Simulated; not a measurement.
# Screening in TiO2 (I4/m)

How strongly does TiO2 (I4/m) screen? Routes: perturbation theory, a sum over states and the RPA step of G0W0.

Method: linear response on LDA, plane waves, PAW.

## 1. The starting structure

It takes space group I4/m (No. 87, tetragonal). The conventional cell has a = 8.702 Å, b = 8.702 Å, c = 3.775 Å, α = 90.00°, β = 90.00°, γ = 90.00°. Nearest to Ti lie 6 O at 1.80 to 2.26 Å. Nearest to O lie 4 Ti at 1.95 to 2.26 Å. O has 2 Ti at 1.80 to 1.81 Å nearest. Farther neighbours and most contacts between anions are not listed.

The cell and positions are those that the Materials Project relaxed with its own functionals (PBE, PBE+U or r2SCAN), kept fixed. This is not the form that TiO2 usually takes at ambient conditions.

## 2. Response to a homogeneous field

The response to a uniform field gives ε∞, a yardstick for the screening that GW builds on its mesh.

This step: dielectric response by perturbation theory, LDA, plane waves, PAW; PAW set soft_1.

The input, input.yaml:

```yaml
crystal:
  lattice:
    - [-4.3507577183, 4.3507577183, 1.8875555959]
    - [4.3507577183, -4.3507577183, 1.8875555959]
    - [4.3507577183, 4.3507577183, -1.8875555959]
  atoms:
    - { symbol: Ti, position: [0.2922817, 0.00285525, 0.29513695] }
    - { symbol: Ti, position: [0.00285525, 0.7077183, 0.71057354] }
    - { symbol: Ti, position: [0.99714475, 0.2922817, 0.28942646] }
    - { symbol: Ti, position: [0.7077183, 0.99714475, 0.70486305] }
    - { symbol: O, position: [0.49886382, 0.15078472, 0.64964854] }
    - { symbol: O, position: [0.16166201, 0.8403974, 0.00205942] }
    - { symbol: O, position: [0.15078471, 0.50113618, 0.65192089] }
    - { symbol: O, position: [0.15960259, 0.16166201, 0.32126461] }
    - { symbol: O, position: [0.8403974, 0.83833799, 0.67873539] }
    - { symbol: O, position: [0.84921528, 0.49886382, 0.34807911] }
    - { symbol: O, position: [0.83833799, 0.15960259, 0.99794058] }
    - { symbol: O, position: [0.50113618, 0.84921529, 0.35035146] }
kpoints:
  mp_grid: { grid: [6, 6, 6] }
hamiltonian:
  xc: lda
  pseudopotentials: { kind: paw, paw: { folder: soft_1 }, xc_functional: pbe }
scf:
  occupations: { method: fixed }
dielectric: {}
```

Run with:

```
dft run input.yaml --threads 3 --pin off --max-ram 92160MiB --backend cuda --events-out ev --progress --plain --runs-dir out --devices 1 --max-vram 13GiB
```

Numbers of over 12 decimals in the logs are rounded to 6 here.

The program printed:

```text
GPUs: using 1 of 1 available (devices: 1).
Engine: dft, x86_64-unknown-linux-gnu
Pseudopotentials: kind: paw
Pseudopotential: Ti, paw, valence charge 12, recommended cutoff 420 eV (normal), soft_1/Ti.paw
Pseudopotential: O, paw, valence charge 6, recommended cutoff 420 eV (normal), soft_1/O.paw
Functional definition: SPW92
  exchange = slater_x
  correlation = pw_c
device memory: the entry about to start is reckoned to put 4.7 GiB on a device that reports 51.5 GiB free (of which the cap on the GPU budget leaves the run 13.0 GiB)
GPU FFT provider: cuFFT
GPU libraries: cuBLAS 13.8.2, cuFFT 12.4.0, cuSOLVER 12.3.4
Crystal: 12 atoms, lattice volume = 142.919 Å³
Basis set: ecut = 420 eV, 2795 PW (Γ), exchange–correlation on 90×90×90 points (8 copies of the dense FFT grid, shifted against one another)
Bands: 60, of which v1, the nominal top of the filled ones, is band 48 counted from 1 (47 counted from 0)
Symmetry: 8 space group operations
k-points: 112 of 216 (irreducible under 1 space group operation, time reversal used)
Non-local potential: Ti, projectors of the file, l = 0: 3, l = 1: 2, l = 2: 3, l = 3: 1
Non-local potential: O, projectors of the file, l = 0: 2, l = 1: 2, l = 2: 1
PAW form: soft (Blöchl's): semilocal exchange-correlation on the pseudo side does not see the compensation charge
PAW frozen core: Ti, regenerated for the run's functional, and the local potential with it (the file was generated under x = pbe(κ = 0.804, μ = 0.219515), c = pbe(β = 0.066725))
PAW frozen core: O, regenerated for the run's functional, and the local potential with it (the file was generated under x = pbe(κ = 0.804, μ = 0.219515), c = pbe(β = 0.066725))
PAW one-centre angular grid: Ti, 590 points (default); XC on 64 Gauss nodes
PAW one-centre angular grid: O, 110 points (default); XC on 64 Gauss nodes
Initial density: superposition of atomic densities (chi_scale 0.1, normalization cell, long waves kept (reshape's long-wave potential 0.09 eV rms))
Initial wavefunctions: pseudopotential atomic-orbital guess
GPU buffer pool allocated for 91125 grid points (all kernels)
GPU transforms: local potential and band sums: pruned to the plane-wave sphere, on 45×45×45
Functional: x = slater, c = lda
SCF iter   1: F=—  HF=-14261.277497 eV  |F-HF|=—  |Δ(HF+E_count)|=         —  Δρ=5.02e-2  dr2=4.38e0  ethr=3.10e-3  ⟨swp⟩=3.2  Hψ=20151  notcnv=0  defer=913
preconditioner: auto → Resta (q_TF=auto, 2.553 Å⁻¹)  ε∞=7.6  [insulator: Δε(μ)=1.144 eV  Ē_g=9.640 eV  n_scr=44 (ndim 8)  ℏωp=24.8 eV  f_vac=0.049  ε∞_Penn≈7.6]
SCF iter   2: F=—  HF=-14260.666903 eV  |F-HF|=—  |Δ(HF+E_count)|=   6.11e-1  Δρ=2.97e-2  dr2=1.47e0  ethr=3.10e-3  ⟨swp⟩=3.0  Hψ=11654  notcnv=0  defer=918
SCF iter   3: F=—  HF=-14260.418902 eV  |F-HF|=—  |Δ(HF+E_count)|=   2.48e-1  Δρ=2.34e-2  dr2=9.73e-1  ethr=1.53e-3  ⟨swp⟩=2.0  Hψ=9749  notcnv=0  defer=808
SCF iter   4: F=—  HF=-14260.260291 eV  |F-HF|=—  |Δ(HF+E_count)|=   1.59e-1  Δρ=6.02e-3  dr2=8.13e-2  ethr=1.01e-3  ⟨swp⟩=2.6  Hψ=10224  notcnv=0  defer=1065
SCF iter   5: F=—  HF=-14260.256258 eV  |F-HF|=—  |Δ(HF+E_count)|=   4.03e-3  Δρ=5.90e-3  dr2=5.94e-2  ethr=8.47e-5  ⟨swp⟩=2.0  Hψ=9710  notcnv=0  defer=1000
SCF iter   6: F=—  HF=-14260.250961 eV  |F-HF|=—  |Δ(HF+E_count)|=   5.30e-3  Δρ=1.58e-3  dr2=5.98e-3  ethr=6.19e-5  ⟨swp⟩=2.0  Hψ=9101  notcnv=0  defer=1080
SCF iter   7: F=—  HF=-14260.253080 eV  |F-HF|=—  |Δ(HF+E_count)|=   2.12e-3  Δρ=4.48e-4  dr2=4.28e-4  ethr=6.23e-6  ⟨swp⟩=2.0  Hψ=8433  notcnv=0  defer=1116
SCF iter   8: F=—  HF=-14260.252829 eV  |F-HF|=—  |Δ(HF+E_count)|=   2.51e-4  Δρ=1.79e-4  dr2=6.14e-5  ethr=4.46e-7  ⟨swp⟩=2.0  Hψ=8807  notcnv=0  defer=637
SCF iter   9: F=—  HF=-14260.252840 eV  |F-HF|=—  |Δ(HF+E_count)|=   1.12e-5  Δρ=3.97e-5  dr2=2.14e-6  ethr=6.39e-8  ⟨swp⟩=2.0  Hψ=9053  notcnv=0  defer=635
SCF iter  10: F=—  HF=-14260.253393 eV  |F-HF|=—  |Δ(HF+E_count)|=   5.53e-4  Δρ=1.16e-5  dr2=1.84e-7  ethr=2.23e-9  ⟨swp⟩=2.0  Hψ=11527  notcnv=0  defer=635
[...]
SCF iter  12: F=—  HF=-14260.253393 eV  |F-HF|=—  |Δ(HF+E_count)|=   4.97e-9  Δρ=1.29e-6  dr2=2.76e-9  ethr=9.78e-12  ⟨swp⟩=2.0  Hψ=11013  notcnv=0  defer=635
SCF iter  13: F=—  HF=-14260.253393 eV  |F-HF|=—  |Δ(HF+E_count)|=  1.64e-10  Δρ=3.79e-7  dr2=2.26e-10  ethr=2.87e-12  ⟨swp⟩=2.3  Hψ=10490  notcnv=0  defer=635
SCF iter  14: F=-14260.253393 eV  HF=-14260.253393 eV  |F-HF|=9.09e-12  |Δ(HF+E_count)|=  2.91e-11  Δρ=1.41e-7  dr2=3.22e-11  ethr=1.00e-12  ⟨swp⟩=10.8  Hψ=22117  notcnv=0
SCF 1 converged in 14 iterations: F = -14260.253393 eV  dr2 = 3.22e-11
  greatest PAW one-centre occupation: 0.998 electrons in one spin orbital (limit 2), on the Ti atom at site 3 (counted from 0), in its partial waves of l = 0
the response reads at least the filled bands of the reference SCF and the lowest empty band at each k-point, and that SCF's band table does not vouch for those bands. The notice of the band table in this run's record says why
device memory: the entry about to start is reckoned to put 1.2 GiB on a device that reports 46.4 GiB free (of which the cap on the GPU budget leaves the run 12.7 GiB)
NSCF: frozen V_eff on 1 k-points
device memory: the entry about to start is reckoned to put 1.2 GiB on a device that reports 46.4 GiB free (of which the cap on the GPU budget leaves the run 12.7 GiB)
NSCF: frozen V_eff on 1 k-points
device memory: the entry about to start is reckoned to put 0.1 GiB (of the 0.5 GiB reckoned in all, the device holds 0.4 GiB already) on a device that reports 46.3 GiB free (of which the cap on the GPU budget leaves the run 12.7 GiB)
device memory: the entry about to start is reckoned to put 4.1 GiB (of the 4.5 GiB reckoned in all, the device holds 0.4 GiB already) on a device that reports 46.4 GiB free (of which the cap on the GPU budget leaves the run 12.7 GiB)
DFPT response loops at Γ: preconditioner auto → Resta (q_TF=auto, 2.553 Å⁻¹)  ε∞=6.3 (no band partly filled); β = 1.00, the filter's whole step (`scf.mixing.beta` (0.50) is not read by the response loops at its default; to damp them type it under 1.00, their step now; it binds the ground state too); Broyden in place of MSR1
── the response to a field inside a basis, on 6×6×6 k-points: an SCF that follows is theirs, and a resumed run solves both again ──
device memory: the entry about to start is reckoned to put 0.6 GiB on a device that reports 53.3 GiB free (of which the cap on the GPU budget leaves the run 12.7 GiB)
GPU FFT provider: cuFFT
GPU libraries: cuBLAS 13.8.2, cuFFT 12.4.0, cuSOLVER 12.3.4
Bands: 49, of which v1, the nominal top of the filled ones, is band 48 counted from 1 (47 counted from 0)
k-points: 35 of 216
Initial density: handed on by an earlier stage of this run
Initial wavefunctions: pseudopotential atomic-orbital guess (no wavefunctions were taken with the density)
GPU buffer pool allocated for 91125 grid points (all kernels)
GPU transforms: band sums: pruned to the plane-wave sphere, on 45×45×45
Eigensolver: Dense (35 Hₖ)
SCF iter   1: F=—  HF=-14259.963218 eV  |F-HF|=—  |Δ(HF+E_count)|=         —  Δρ=6.18e-4  dr2=1.50e-4  ethr=1.00e-1
preconditioner: auto → Resta (q_TF=auto, 2.553 Å⁻¹)  ε∞=9.5  [insulator: Δε(μ)=1.637 eV  Ē_g=8.503 eV  n_scr=44 (ndim 8)  ℏωp=24.8 eV  f_vac=0.117  ε∞_Penn≈9.5]
SCF iter   2: F=—  HF=-14259.963240 eV  |F-HF|=—  |Δ(HF+E_count)|=   2.12e-5  Δρ=3.26e-4  dr2=6.13e-5  ethr=1.56e-7
SCF iter   3: F=—  HF=-14259.963256 eV  |F-HF|=—  |Δ(HF+E_count)|=   1.61e-5  Δρ=2.14e-4  dr2=5.01e-5  ethr=6.38e-8
SCF iter   4: F=—  HF=-14259.963248 eV  |F-HF|=—  |Δ(HF+E_count)|=   7.46e-6  Δρ=2.71e-5  dr2=1.38e-6  ethr=5.22e-8
SCF iter   5: F=—  HF=-14259.963248 eV  |F-HF|=—  |Δ(HF+E_count)|=   6.21e-8  Δρ=2.18e-5  dr2=9.85e-7  ethr=1.44e-9
SCF iter   6: F=—  HF=-14259.963248 eV  |F-HF|=—  |Δ(HF+E_count)|=   6.54e-8  Δρ=5.04e-6  dr2=1.05e-7  ethr=1.03e-9
SCF iter   7: F=-14259.963248 eV  HF=-14259.963248 eV  |F-HF|=5.82e-9  |Δ(HF+E_count)|=   4.42e-8  Δρ=2.14e-6  dr2=1.46e-8  ethr=1.10e-10
SCF 1 converged in 7 iterations: F = -14259.963248 eV  dr2 = 1.46e-8
device memory: the entry about to start is reckoned to put 0.1 GiB (of the 0.2 GiB reckoned in all, the device holds 0.1 GiB already) on a device that reports 54.1 GiB free (of which the cap on the GPU budget leaves the run 12.6 GiB)
device memory: the entry about to start is reckoned to put 3.2 GiB on a device that reports 53.9 GiB free (of which the cap on the GPU budget leaves the run 12.5 GiB)
DFPT response loops at Γ: preconditioner auto → Resta (q_TF=auto, 2.553 Å⁻¹)  ε∞=6.1 (no band partly filled); β = 1.00, the filter's whole step (`scf.mixing.beta` (0.50) is not read by the response loops at its default; to damp them type it under 1.00, their step now; it binds the ground state too); Broyden in place of MSR1
SCF converged after 14 iterations
Free energy (F): -14260.253393 eV
Harris-Foulkes:  -14260.253393 eV  (|F-HF|=9.09e-12)
Internal energy: -14260.253393 eV  (E = F + TS)
E sigma→0 (E₀):  -14260.253393 eV
Fermi energy:    6.373398 eV
--- Per-component energies (eV) ---
  E_band       = -994.290449
  E_kinetic    = 2450.257242
  E_local      = -8204.985406  (includes V_loc(G=0)·N_el)
  E_nonlocal   = 681.172217
  E_hartree    = 3211.120576
  E_xc         = -1022.882952
  E_vxc        = -1303.199161  (∫ρ·V_xc dr)
  E_paw        = -5179.717844  (= ΣΔE_a)
  E_vpaw       = -1039.782381  (= ΣTr[D̂ρ^β])
  E_aug_tail   = 0.006016  (compensation charges beyond the density's cutoff)
  E_ewald      = -6197.302418
  E_core_change = 2.079174  (= ΣΔE_core)
  E_smearing   = -0.000000  (= −TS)
  E_closure    = -0.000000  (closes the sum)
  Σ components = -14260.253393   (vs F -14260.253393, Δ=0.00e0)
--- Band table (eV; the first three rows and the last of 112) ---
  k-point 0: bands = [... 44 lower, 5.4317, 5.4317, 5.4364, 5.6664, 7.9001, 9.3442, 9.3442, 9.4082, ... 8 higher]
  k-point 1: bands = [... 44 lower, 5.2982, 5.4002, 5.4548, 5.7261, 8.0119, 9.2654, 9.2817, 9.3964, ... 8 higher]
  k-point 2: bands = [... 44 lower, 5.2000, 5.3886, 5.4564, 5.7246, 8.3027, 9.0792, 9.1076, 9.5238, ... 8 higher]
  k-point 111: bands = [... 44 lower, 5.1344, 5.2095, 5.2095, 6.3734, 9.1711, 9.1711, 9.2219, 9.4182, ... 8 higher]
--- Dielectric response (ions clamped): 3 representative field directions + reference, inside a basis on a mesh of 216 k-points (Σ response iterations 21) ---
  ε∞ (high-frequency dielectric tensor):
        6.306829    -0.000000     0.000000
       -0.000000     6.306829     0.000000
        0.000000     0.000000     6.054585
  Born effective charges Z* (e; rows j = field, columns β = displacement):
    site 0:
         6.15394    0.02395    0.00000
         0.04665    5.98382   -0.00000
         0.00000   -0.00000    5.80916
    site 1:
         5.98382   -0.04665    0.00000
        -0.02395    6.15394    0.00000
         0.00000   -0.00000    5.80916
    site 2:
         5.98382   -0.04665    0.00000
        -0.02395    6.15394   -0.00000
         0.00000   -0.00000    5.80916
    site 3:
         6.15394    0.02395    0.00000
         0.04665    5.98382   -0.00000
         0.00000   -0.00000    5.80916
    site 4:
        -2.24478   -0.05017    0.00000
        -0.04704   -2.46482   -0.00000
         0.00000   -0.00000   -4.88775
    site 5:
        -3.75180   -2.71771    0.00000
        -2.74354   -3.67637   -0.00000
         0.00000   -0.00000   -0.92141
    site 6:
        -2.46482    0.04704    0.00000
         0.05017   -2.24478   -0.00000
        -0.00000   -0.00000   -4.88775
    site 7:
        -3.67637    2.74354   -0.00000
         2.71771   -3.75180    0.00000
         0.00000   -0.00000   -0.92141
    site 8:
        -3.67637    2.74354    0.00000
         2.71771   -3.75180    0.00000
        -0.00000    0.00000   -0.92141
    site 9:
        -2.46482    0.04704    0.00000
         0.05017   -2.24478   -0.00000
        -0.00000    0.00000   -4.88775
    site 10:
        -3.75180   -2.71771    0.00000
        -2.74354   -3.67637    0.00000
         0.00000   -0.00000   -0.92141
    site 11:
        -2.24478   -0.05017    0.00000
        -0.04704   -2.46482    0.00000
         0.00000   -0.00000   -4.88775
  Z* charge neutrality: 1.568e-2 e pre-enforcement
  solved inside a basis spanned on kpoints, on 6×6×6 k-points, its susceptibility summed on 12×12×6: ε∞ is read to err by 3.2e-2, Z* by 2.7e-2 e (field_mesh: kpoints solves on kpoints); Z* is corrected for what the basis lacks
```

The job ended after 1.9 min (1 × NVIDIA H100 80GB HBM3 (shared by 6 runs) with 3 threads of AMD EPYC 7R13 (Zen 3), shared host; peak memory 4.2 GiB).

This step gave:

| Item | Value |
| --- | --- |
| stated error of ε∞ | 0.032 |

One over ε∞ averages 0.16, under the quarter of exact exchange in PBE0, which by this rule of thumb may open the gap too far.

High-frequency dielectric tensor:

```
6.31 0.00 0.00
0.00 6.31 0.00
0.00 0.00 6.05
```

Born effective charge (e), principal values of the symmetric part by kind of site:

| atom | atoms with these values | low | middle | high | mean |
| --- | --- | --- | --- | --- | --- |
| Ti1 | 4 | 5.81 | 5.98 | 6.16 | 5.98 |
| O5 | 4 | -4.89 | -2.48 | -2.23 | -3.20 |
| O6 | 4 | -6.44 | -0.98 | -0.92 | -2.78 |

In full for O5:

```
-2.24 -0.05  0.00
-0.05 -2.46  0.00
 0.00  0.00 -4.89
```

## 3. Independent-particle spectrum

The independent-particle spectrum shows where the oscillator strength lies, before excitons and local fields.

This step: independent-particle optics on LDA, plane waves, PAW; PAW set soft_1.

Changes to input.yaml since step 2:

```diff
@@ -25,2 +25,4 @@
   occupations: { method: fixed }
-dielectric: {}
+  n_extra_bands: 97
+output:
+  optics: { e_range: [0, 25], de: 0.1, sigma: 0.2 }
```

The program printed:

```text
[...]
GPUs: using 1 of 1 available (devices: 1).
[...]
GPU FFT provider: cuFFT
GPU libraries: cuBLAS 13.8.2, cuFFT 12.4.0, cuSOLVER 12.3.4
Crystal: 12 atoms, lattice volume = 142.919 Å³
Basis set: ecut = 420 eV, 2795 PW (Γ)
Bands: 145, of which v1, the nominal top of the filled ones, is band 48 counted from 1 (47 counted from 0)
Symmetry: 8 space group operations
[...]
k-points: 36 of 216
[...]
GPU buffer pool allocated for 91125 grid points (all kernels)
[...]
SCF iter   1: F=—  HF=-14261.280907 eV  |F-HF|=—  |Δ(HF+E_count)|=         —  Δρ=5.03e-2  dr2=4.38e0  ethr=3.10e-3  ⟨swp⟩=4.0  Hψ=17609  notcnv=0  defer=3316
[...]
SCF iter  14: F=-14260.253392 eV  HF=-14260.253392 eV  |F-HF|=1.82e-12  |Δ(HF+E_count)|=  1.82e-12  Δρ=2.04e-8  dr2=4.75e-13  ethr=1.00e-12  ⟨swp⟩=12.6  Hψ=37770  notcnv=0
SCF 1 converged in 14 iterations: F = -14260.253392 eV  dr2 = 4.75e-13
[...]
Optics k sum: 0 of 36 k-points
Optics k sum: 2 of 36 k-points
[...]
Optics k sum: 36 of 36 k-points
[...]
SCF converged after 14 iterations
Free energy (F): -14260.253392 eV
[...]
Internal energy: -14260.253392 eV  (E = F + TS)
E sigma→0 (E₀):  -14260.253392 eV
Fermi energy:    6.373398 eV
[...]
--- Band table (eV; the first three rows and the last of 36) ---
  k-point 0: bands = [... 44 lower, 5.4317, 5.4317, 5.4364, 5.6664, 7.9001, 9.3442, 9.3442, 9.4082, ... 93 higher]
  k-point 1: bands = [... 44 lower, 5.2982, 5.4002, 5.4548, 5.7261, 8.0119, 9.2654, 9.2817, 9.3964, ... 93 higher]
  k-point 2: bands = [... 44 lower, 5.2000, 5.3886, 5.4564, 5.7246, 8.3027, 9.0792, 9.1076, 9.5238, ... 93 higher]
  k-point 35: bands = [... 44 lower, 5.1344, 5.2095, 5.2095, 6.3734, 9.1711, 9.1711, 9.2219, 9.4182, ... 93 higher]
```

The job ended after 74 s (1 × NVIDIA H100 80GB HBM3 (shared by 6 runs) with 3 threads; peak memory 3.2 GiB).

Numbers from this step:

```
ε∞ without local fields (xx, yy, zz)                                   : 6.870, 6.870, 6.257
electrons in the f-sum (xx, yy, zz)                                    : 60.59, 60.59, 60.94
bands in the explicit sum (the static value is completed to all bands) : 145
```

The sum gives ε∞ = 6.87 and 6.26 without local fields.

The ε₂ has structure finer than the step of the table below, so its rows give means over 1 eV, whole bins alone (the curve runs from 0 to 25 eV). Peaks (eV: height): xx=yy 4.1: 17.4, 7.4: 6.31; zz 3.7: 8.40, 5.0: 9.47, 6.5: 6.11, 7.4: 6.37, 18.9: 1.99.

Independent particles, no local fields, Gaussian width 0.2 eV. ε₂ against photon energy; means over each step:

| photon energy (eV) | xx=yy | zz |
| --- | --- | --- |
| 1 | 0 | 0 |
| 2 | 0.00270 | 0.192 |
| 3 | 2.24 | 2.79 |
| 4 | 12.8 | 6.18 |
| 5 | 6.18 | 7.68 |
| 6 | 4.71 | 5.10 |
| 7 | 5.54 | 5.53 |
| 8 | 5.43 | 4.84 |
| 9 | 3.23 | 3.13 |
| 10 | 1.43 | 1.38 |
| 11 | 0.903 | 1.25 |
| 12 | 0.712 | 0.969 |
| 13 | 0.913 | 1.09 |
| 14 | 1.12 | 1.05 |
| 15 | 1.04 | 1.12 |
| 16 | 1.09 | 0.949 |
| 17 | 1.20 | 1.21 |
| 18 | 1.35 | 1.50 |
| 19 | 1.76 | 1.76 |
| 20 | 1.67 | 1.69 |
| 21 | 1.30 | 1.16 |
| 22 | 0.812 | 0.829 |
| 23 | 0.792 | 0.793 |
| 24 | 0.783 | 0.861 |

[end of part 1 of 2]

[Paths, hosts, dates, memory and timing lines, banners, echoed tables and standing remarks are left out of the program output.]

[Logs are printed without paths, hosts, clocks, repeated set-up lines and the standing remarks that a program may print on its own settings, such as how far it seeks lower states.]

[Runs of the session that timed out or met a known fault of the program may be left out.]

[Cells called generated may have been cut or substituted from an entry of the Crystallography Open Database or the Materials Project.]

[Hosts, paths, dates, database ids (printed as entryN), source tags and the programs' standing remarks are cut or masked in the printed files.]
